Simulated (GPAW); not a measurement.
# Work function of Y2NOS MXene monolayer at several levels, part 2 of 2

Aim: the work function of both faces of Y2NOS MXene monolayer, and its spread over functionals and bases.

GPAW 26.7.0; GPAW, PAW setups; layer in a repeated cell with vacuum, relaxation of atoms and in-plane cell (the session's first sound run).

So far, upper work function (eV): step 3 (the slab's potential, PBE, GPAW) 6.04; step 4 (revPBE) 5.89; step 5 (LDA) 6.38; step 6 (RPBE) 5.89.

### Step 7. OptPBE vdW: xc = "optPBE-vdW"

Level of this step: GPAW, PAW setups; slab in vacuum (GPAW).

The same geometry under optPBE-vdW, to see how far the functional moves the levels against the vacuum (the van der Waals functionals take revPBE setups).

Input file run.py:

```python
import json
import numpy as np
from ase import Atoms
from gpaw import GPAW, PW

slab = Atoms(
    ['S', 'Y', 'N', 'Y', 'O'],
    positions=[
        [0.00000, 2.01518, 9.00000],
        [1.74519, 1.00759, 10.98418],
        [0.00000, 0.00000, 12.13010],
        [0.00000, 2.01518, 13.86663],
        [1.74519, 1.00759, 14.60400]],
    cell=[[3.49039, 0.0, 0.0], [-1.74519, 3.02277, 0.0], [0.0, 0.0, 23.604]],
    pbc=[True, True, False])

slab.calc = GPAW(mode=PW(500), xc='optPBE-vdW', kpts={'size': (9, 9, 1), 'gamma': True},
                 occupations={'name': 'fermi-dirac', 'width': 0.05}, nbands='160%',
                 convergence={'density': 1e-05}, maxiter=200,
                 poissonsolver={'dipolelayer': 'xy'},
                 symmetry={'tolerance': 1e-3}, txt='slab.txt')
result = {}
energy = slab.get_potential_energy()
fermi = slab.calc.get_fermi_level()
v = slab.calc.get_electrostatic_potential().mean((0, 1)) - fermi
n = slab.calc.get_pseudo_density().mean((0, 1))
L = slab.cell[2, 2]
z = np.arange(len(v)) * L / len(v)
low, high = slab.positions[:, 2].min(), slab.positions[:, 2].max()
below, above = np.interp([low - 6.8, high + 6.8], z, v)
slopes = [np.interp(x, z, np.gradient(v, z)) for x in (low - 6.8, high + 6.8)]
eps = np.array([[slab.calc.get_eigenvalues(k, s) for k in range(len(slab.calc.get_ibz_k_points()))]
                for s in range(slab.calc.get_number_of_spins())]) - fermi
top, bottom = eps[eps < 0].max(), eps[eps > 0].min()
dipole = slab.get_dipole_moment()[2]
print(f'energy {energy:.4f} eV, Fermi level {fermi:.4f} eV, dipole {dipole:.5f} e A')
print(f'potential 6.8 A off the faces, from the Fermi level: lower {below:.4f} eV, upper {above:.4f} eV')
print(f'slope of the potential there: lower {slopes[0]:.5f}, upper {slopes[1]:.5f} eV/A')
print(f'nearest levels on the mesh: {top:.4f} and {bottom:.4f} eV')
print('magnetic moment', round(slab.get_magnetic_moment(), 3))
result.update(energy=energy, fermi=fermi, dipole=dipole, below=below, above=above, slopes=slopes, edges=[top, bottom],
              z=z.tolist(), v=v.tolist(), n=n.tolist(), positions=slab.positions.tolist(),
              forces=slab.get_forces(apply_constraint=False).tolist(), moments=slab.get_magnetic_moments().tolist())
json.dump(result, open('result.json', 'w'))
```

Started as:

```console
$ OMP_NUM_THREADS=1 OPENBLAS_NUM_THREADS=1 python run.py
```

Output:

```text
energy -71.8443 eV, Fermi level -2.5536 eV, dipole 0.06792 e A
potential 6.8 A off the faces, from the Fermi level: lower 7.4480 eV, upper 6.2789 eV
slope of the potential there: lower -0.00053, upper 0.00027 eV/A
nearest levels on the mesh: -0.0485 and 0.0962 eV
magnetic moment 0.0
```

Run time: 85 s. Hardware: 1 thread of Arm Neoverse V1, shared host; peak memory 0.46 GiB.

This step gave:

| Property | Result |
| --- | --- |
| dipole along the normal | 0.06792 e·Å |
| levels nearest the Fermi level on the mesh | -0.04853, 0.09623 eV from the Fermi level |
| upper work function | 6.279 eV |
| lower work function | 7.448 eV |

The electrostatic potential energy of an electron (without an applied field's), less the Fermi level, planar mean oscillates, so the rows of the table below give means over windows of 0.5 Å about each position, cut where the curve ends. Its maxima inside the range that stand out by 2 % of the span (Å: eV): 0.57: 7.45, 9.82: -0.123, 11.80: -5.74, 12.75: 0.348. Its minima: 8.97: -13.3, 10.95: -17.2, 12.09: -8.26, 13.88: -17.2.

Table of electrostatic potential energy of an electron (without an applied field's), less the Fermi level, planar mean by z; means over each step:

z (Å), electrostatic potential energy of an electron (without an applied field's), less the Fermi level, planar mean (eV) and a bar from the least value:
```
      0.0        7.1 ##############################
      0.5        7.4 ##############################
      1.0        7.4 ##############################
      1.5        7.4 ##############################
      2.0        7.4 ##############################
      2.5        7.4 ##############################
      3.0        7.4 ##############################
      3.5        7.4 ##############################
      4.0        7.4 ##############################
      4.5        7.4 ##############################
      5.0        7.4 ##############################
      5.5        7.4 ##############################
      6.0        7.4 ##############################
      6.5        7.4 ##############################
      7.0        7.3 ##############################
      7.5        7.0 #############################
      8.0        5.3 ###########################
      8.5       -1.7 ##################
      9.0      -11.6 ######
      9.5       -3.7 ################
     10.0       -1.1 ###################
     10.5       -8.9 #########
     11.0      -16.1 
     11.5       -8.9 #########
     12.0       -7.0 ############
     12.5       -2.0 ##################
     13.0       -1.6 ##################
     13.5      -11.0 ######
     14.0      -16.1 
     14.5      -11.8 #####
     15.0       -1.0 ###################
     15.5        4.8 ###########################
     16.0        6.0 ############################
     16.5        6.2 ############################
     17.0        6.3 ############################
     17.5        6.3 #############################
     18.0        6.3 #############################
     18.5        6.3 #############################
     19.0        6.3 #############################
     19.5        6.3 #############################
     20.0        6.3 #############################
     20.5        6.3 #############################
     21.0        6.3 #############################
     21.5        6.3 #############################
     22.0        6.3 #############################
     22.5        6.3 #############################
     23.0        6.3 #############################
     23.5        6.5 #############################
```

The upper face's work function is 6.279 eV, against 6.037 eV in the first plane-wave PBE run at this geometry.

### Step 8. Self-consistent run: xc = "vdW-DF2"

The same geometry under vdW-DF2, to see how far the functional moves the levels against the vacuum (the van der Waals functionals take revPBE setups).

Edit run.py of step 7 so:

```diff
@@ -16,3 +16,3 @@
 
-slab.calc = GPAW(mode=PW(500), xc='optPBE-vdW', kpts={'size': (9, 9, 1), 'gamma': True},
+slab.calc = GPAW(mode=PW(500), xc='vdW-DF2', kpts={'size': (9, 9, 1), 'gamma': True},
                  occupations={'name': 'fermi-dirac', 'width': 0.05}, nbands='160%',
```

Output:

```text
energy -236.5212 eV, Fermi level -2.6514 eV, dipole 0.06709 e A
potential 6.8 A off the faces, from the Fermi level: lower 7.6247 eV, upper 6.4702 eV
slope of the potential there: lower -0.00050, upper 0.00029 eV/A
nearest levels on the mesh: -0.0474 and 0.0934 eV
magnetic moment 0.0
```

It took 93 s on 1 thread; peak memory 0.47 GiB.

Numbers from this step:

```yaml
dipole_along_the_normal: 0.06709 e·Å
levels_nearest_the_fermi_level_on_the_mesh: -0.04738, 0.09342 eV from the Fermi level
upper_work_function: 6.470 eV
lower_work_function: 7.625 eV
```

The upper face's work function is 6.470 eV, against 6.037 eV in the first plane-wave PBE run at this geometry.

### Step 9. Real-space grid: mode = "fd"

A real-space grid is a second complete basis, so it checks the plane-wave result.

Edit run.py of step 8 so:

```diff
@@ -3,3 +3,3 @@
 from ase import Atoms
-from gpaw import GPAW, PW
+from gpaw import GPAW
 
@@ -16,3 +16,3 @@
 
-slab.calc = GPAW(mode=PW(500), xc='vdW-DF2', kpts={'size': (9, 9, 1), 'gamma': True},
+slab.calc = GPAW(mode='fd', h=0.18, xc='PBE', kpts={'size': (9, 9, 1), 'gamma': True},
                  occupations={'name': 'fermi-dirac', 'width': 0.05}, nbands='160%',
```

Output:

```text
energy -36.9196 eV, Fermi level -6.6417 eV, dipole 0.06888 e A
potential 6.8 A off the faces, from the Fermi level: lower 7.2325 eV, upper 6.0510 eV
slope of the potential there: lower -0.00000, upper -0.00000 eV/A
nearest levels on the mesh: -0.0503 and 0.1000 eV
magnetic moment 0.0
```

Wall time 2.3 min (1 thread); peak memory 0.56 GiB.

This step gave:

| Item | Value |
| --- | --- |
| dipole along the normal | 0.06888 e·Å |
| levels nearest the Fermi level on the mesh | -0.05033, 0.09996 eV from the Fermi level |
| upper work function | 6.051 eV |
| lower work function | 7.232 eV |

The upper face's work function is 6.051 eV, against 6.037 eV in the first plane-wave PBE run at this geometry.

### Step 10. Atomic orbitals: mode = "lcao"

Atom-centred orbitals end a few angstrom from the surface, which tests how much the density's tail matters.

Edit run.py of step 9 so:

```diff
@@ -16,4 +16,4 @@
 
-slab.calc = GPAW(mode='fd', h=0.18, xc='PBE', kpts={'size': (9, 9, 1), 'gamma': True},
-                 occupations={'name': 'fermi-dirac', 'width': 0.05}, nbands='160%',
+slab.calc = GPAW(mode='lcao', basis='dzp', h=0.18, xc='PBE', kpts={'size': (9, 9, 1), 'gamma': True},
+                 occupations={'name': 'fermi-dirac', 'width': 0.05}, nbands='120%',
                  convergence={'density': 1e-05}, maxiter=200,
```

Output:

```text
energy -34.7014 eV, Fermi level -6.7264 eV, dipole 0.06299 e A
potential 6.8 A off the faces, from the Fermi level: lower 7.2666 eV, upper 6.1862 eV
slope of the potential there: lower -0.00000, upper -0.00000 eV/A
nearest levels on the mesh: -0.0507 and 0.1031 eV
magnetic moment 0.0
```

Elapsed: 3.2 min, on 1 thread; peak memory 0.33 GiB.

Numbers from this step:

| Item | Value |
| --- | --- |
| dipole along the normal | 0.06299 e·Å |
| levels nearest the Fermi level on the mesh | -0.05071, 0.1031 eV from the Fermi level |
| upper work function | 6.186 eV |
| lower work function | 7.267 eV |

The upper face's work function is 6.186 eV, against 6.037 eV in the first plane-wave PBE run at this geometry.

### Step 11. The ladder

Times are for 1 thread of Arm Neoverse V1, shared host. The series side by side:

| no. | run | upper work function (eV) | lower work function (eV) | time | memory (GiB) |
| --- | --- | --- | --- | --- | --- |
| 1 | pw | 6.037 | 7.235 | 73 s | 0.26 |
| 2 | revPBE | 5.893 | 7.157 | 73 s | 0.26 |
| 3 | LDA | 6.381 | 7.425 | 71 s | 0.26 |
| 4 | RPBE | 5.887 | 7.162 | 72 s | 0.26 |
| 5 | optPBE vdW | 6.279 | 7.448 | 85 s | 0.46 |
| 6 | vdW DF2 | 6.470 | 7.625 | 93 s | 0.47 |
| 7 | fd | 6.051 | 7.232 | 2.3 min | 0.56 |
| 8 | lcao | 6.186 | 7.267 | 3.2 min | 0.33 |

### Step 12. Side by side

Results and costs are gathered.

This step: comparison of work functions, dipole and cost (GPAW 26.7.0).

Ladder, by row:

| step | code | work function, upper (eV) | work function, lower (eV) | dipole (e Å) | wall time (s) | peak memory (GiB) | threads |
| --- | --- | --- | --- | --- | --- | --- | --- |
| pw | GPAW | 6.037 | 7.235 | 0.06963 | 72.7 | 0.26 | 1 |
| revPBE | GPAW | 5.893 | 7.157 | 0.07343 | 72.54 | 0.26 | 1 |
| LDA | GPAW | 6.381 | 7.425 | 0.06065 | 71.11 | 0.26 | 1 |
| RPBE | GPAW | 5.887 | 7.162 | 0.07406 | 72.33 | 0.26 | 1 |
| optPBE-vdW | GPAW | 6.279 | 7.448 | 0.06792 | 84.73 | 0.46 | 1 |
| vdW-DF2 | GPAW | 6.47 | 7.625 | 0.06709 | 93.12 | 0.47 | 1 |
| fd | GPAW | 6.051 | 7.232 | 0.06888 | 138.4 | 0.56 | 1 |
| lcao | GPAW | 6.186 | 7.267 | 0.06299 | 192.2 | 0.33 | 1 |

### Step 13. Results

* work function, upper and lower face: 6.037 and 7.235 eV
* dipole along the normal: 0.0696 e Å

In words: With plane waves and PBE the work function is 6.04 eV on the upper face and 7.24 eV on the lower. The two faces differ by 1.2 eV, the step that the slab's dipole makes (e p/(ε0 A) gives 1.2 eV), so the dipole layer is needed. Over the sound runs of the table the upper face's work function spans 5.887 (RPBE) to 6.470 eV (vdW-DF2). Atomic orbitals miss the plane-wave value by 0.15 eV, since they describe the tail of the density in the vacuum poorly. The relaxation of atoms and cell ran in a fully periodic cell without the dipole layer, so the atoms of this polar layer felt a small spurious field. The cell holds an odd number of electrons, so without spin polarisation it must come out metallic and without a moment, whatever its true state. The layer's cell and atoms come from the relaxation; spin-orbit coupling and temperature are left out.

[Logs are printed without paths, hosts, clocks, repeated set-up lines and the standing remarks that a program may print on its own settings, such as how far it seeks lower states.]

[Hosts, paths, dates, database ids (printed as entryN), source tags and the programs' standing remarks are cut or masked in the printed files.]
